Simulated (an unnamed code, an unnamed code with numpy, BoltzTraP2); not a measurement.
# Strain and the band edges of NaCuCl2 (invented, CuAu-ordered zincblende type), part 2 of 2

What does a small strain do to the gap and valleys of NaCuCl2 (invented, CuAu-ordered zincblende type)? The cell was relaxed beforehand at this level; its volume lies 8.8 % under that of the starting entry.

unnamed code; DFT PBEsol, scalar-relativistic, plane waves, PAW.

So far. Step 5 (Strained cell: uniform, -0.5 %): The pressure is 0.52 GPa.

**8. Strained cell: along z, +0.5 %**

A stretch along z gives the potentials and stresses for that axis.

The cell differs from the one that the last finished run ended in (a 3.974 → 3.994 Å, c 5.788 → 5.817 Å).

Contents of input.yaml:

```yaml
crystal:
  lattice:
    - [3.9944000026, 0.0, 0.0]
    - [0.0, 3.9944000026, 0.0]
    - [0.0, 0.0, 5.8173925014]
  atoms:
    - { symbol: Na, position: [0.0, 0.0, 0.0] }
    - { symbol: Cu, position: [0.5, 0.5, 0.5] }
    - { symbol: Cl, position: [0.0, 0.5, 0.297836604] }
    - { symbol: Cl, position: [0.5, 0.0, 0.702163396] }
kpoints:
  mp_grid: { grid: [6, 6, 4] }
hamiltonian:
  xc: pbesol
scf:
  occupations: { method: gaussian, width: 0.01 }
  n_extra_bands: 7
output:
  forces: true
  stress: true
  eigenvalues: true
  eigenstates: { kpoints: [[0.0, 0.0, 0.0], [0.0, 0.0, 0.0]] }
  write_potential: true
  volumetric_format: npy
relax:
  adjacent_minimum: "off"
  f_tol: 0.002
  max_steps: 30
```

Launch:

```bash
$ dft run input.yaml --threads 2 --pin off --max-ram 5120MiB --backend cpu --events-out ev --progress --plain --runs-dir out
```

Numbers of over 12 decimals in the logs are rounded to 6 here.

What it wrote:

```text
[...]
Crystal: 4 atoms, lattice volume = 92.818 Å³
Basis set: ecut = 420 eV, 1835 PW (Γ), exchange–correlation on 54×54×80 points (8 copies of the dense FFT grid, shifted against one another)
Bands: 28, of which v1, the nominal top of the filled ones, is band 21 counted from 1 (20 counted from 0)
Symmetry: 8 space group operations
[...]
k-point 29: bands = [... 17 lower, 3.2962, 3.3308, 3.6779, 3.8500, 9.4593, 9.4593, 10.5069, 10.8539, ... 3 higher]
--- Relaxed structure (3 steps of the walk, 3 accepted, 0 SCFs on fresh bases) ---
  F+E_penalty+E_count = -10190.34344160 eV   max|allowed force component| = 2.372e-5 eV/Å
  atoms:
    - { symbol: Na, position: [0, 0, 0] }
    - { symbol: Cu, position: [0.500000, 0.500000, 0.5] }
    - { symbol: Cl, position: [0, 0.500000, 0.297963] }
    - { symbol: Cl, position: [0.500000, 0, 0.702037] }
[key lines of the parts left out:]
SCF converged after 5 iterations
Free energy (F): -10190.343442 eV
Fermi energy:    5.080667 eV
P = ⅓ Tr σ = -0.1658 GPa (-1.658 kbar)
```

Wall time 3.9 s (2 threads of AMD EPYC 9R45, shared host); peak memory 0.44 GiB; 7.5 s of CPU time.

From the run's Fermi level; bands 1 to 21 are filled. Levels at the listed points:

```
k1  k2  k3  band 19 (eV)  band 20 (eV)  band 21 (eV)  band 22 (eV)  band 23 (eV)  band 24 (eV)
 0   0   0       -0.7067       -0.7067       -0.6994        0.6994         2.888         4.635
 0   0   0       -0.7067       -0.7067       -0.6994        0.6994         2.888         4.635
```

**9. Strained cell: along z, -0.5 %**

The same strain reversed: the difference of the two runs gives the linear term.

The cell differs from the one that the last finished run ended in (c 5.817 → 5.760 Å).

input.yaml: that of step 8 with these lines changed.

```diff
@@ -4,3 +4,3 @@
     - [0.0, 3.9944000026, 0.0]
-    - [0.0, 0.0, 5.8173925014]
+    - [0.0, 0.0, 5.7595079989]
   atoms:
```

What it wrote:

```text
[...]
Crystal: 4 atoms, lattice volume = 91.894 Å³
Basis set: ecut = 420 eV, 1819 PW (Γ), exchange–correlation on 54×54×80 points (8 copies of the dense FFT grid, shifted against one another)
Bands: 28, of which v1, the nominal top of the filled ones, is band 21 counted from 1 (20 counted from 0)
Symmetry: 8 space group operations
[...]
--- Relaxed structure (3 steps of the walk, 3 accepted, 0 SCFs on fresh bases) ---
  F+E_penalty+E_count = -10190.34345151 eV   max|allowed force component| = 2.994e-5 eV/Å
  atoms:
    - { symbol: Na, position: [0, 0.0, 0.0] }
    - { symbol: Cu, position: [0.500000, 0.500000, 0.500000] }
    - { symbol: Cl, position: [0, 0.500000, 0.297685] }
    - { symbol: Cl, position: [0.500000, 0.0, 0.702315] }
[key lines of the parts left out:]
SCF converged after 5 iterations
Free energy (F): -10190.343452 eV
Fermi energy:    5.176257 eV
P = ⅓ Tr σ = 0.1721 GPa (1.721 kbar)
```

The job ended after 3.9 s (2 threads; peak memory 0.45 GiB).

From the run's Fermi level; bands 1 to 21 are filled. Levels at the listed points:

```
k1  k2  k3  band 19 (eV)  band 20 (eV)  band 21 (eV)  band 22 (eV)  band 23 (eV)  band 24 (eV)
 0   0   0       -0.7285       -0.7285       -0.7114        0.7114         2.864         4.607
 0   0   0       -0.7285       -0.7285       -0.7114        0.7114         2.864         4.607
```

**10. Deformation potentials**

Levels of different cells share no zero. Differences between bands need none; single edges are taken against the potential at the nuclei and a deep semicore band.

This step: DFT PBEsol, scalar-relativistic, plane waves, PAW (unnamed code with numpy post-processing).

This step gave:

```yaml
modulus_for_uniform_scaling_voigt: 33.2 GPa
conduction_volume_potential: -3.89 eV, from the deepest semicore band
valence_volume_potential: -1.536 eV, from the deepest semicore band
longitudinal_constants: 49.2, 49.2, 40.6 GPa, along x, y and z of the run's Cartesian frame, ions relaxed
bulk_modulus: 33.1 GPa
volume_deformation_potential_of_the_gap: -2.355 eV, dE_gap/dlnV
```

Central differences at +-0.005; hydro per unit volume strain; mean over a degenerate set; potential at the nuclei: smooth potential under a Gaussian of 0.2 Å, mean over atoms; neither reference gives absolute potentials; axial rows are left out, since a level close to the edge can cross it under strain. Deformation, by row:

```
strain        band  point  kx (Å⁻¹)  ky (Å⁻¹)  kz (Å⁻¹)  dE/d(strain), from the electrostatic potential at the nuclei (eV)  the same from the deepest semicore band (eV)  lowest branch less the mean (eV)  highest branch less the mean (eV)
 hydro  conduction      Γ         0         0         0                                                             -2.757                                         -3.89                                 -                                  -
 hydro     valence      Γ         0         0         0                                                             -0.402                                        -1.536                                 -                                  -
```

One per cent more volume, by uniform scaling, moves the gap of 1.41 eV by -24 meV.

**11. Results**

```yaml
modulus_for_uniform_scaling_voigt: 33.2 GPa
conduction_volume_potential: -3.89 eV, from the deepest semicore band
valence_volume_potential: -1.536 eV, from the deepest semicore band
longitudinal_constants: 49.2, 49.2, 40.6 GPa, along x, y and z of the run's Cartesian frame, ions relaxed
bulk_modulus: 33.1 GPa
volume_deformation_potential_of_the_gap: -2.355 eV, dE_gap/dlnV
```

In words: The gap changes by -2.35 eV per unit of uniform volume strain; no pressure coefficient is given, since the simple scheme used here fails for monoclinic and triclinic cells, for very soft cells and where levels near the edge can cross. Uniform shrinking of the cell opens the gap. Differences between bands need no reference. Shifts of a single edge depend on the reference, and neither one used here is absolute. The structure was built on a prototype and is not known to exist; its stability against other structures was not tested.

[Launcher and loader lines and one remark on files are left out of these logs.]

[Logs are printed without paths, hosts, clocks, repeated set-up lines and the standing remarks that a program may print on its own settings, such as how far it seeks lower states.]

[Hosts, paths, dates, database ids (printed as entryN), source tags and the programs' standing remarks are cut or masked in the printed files.]
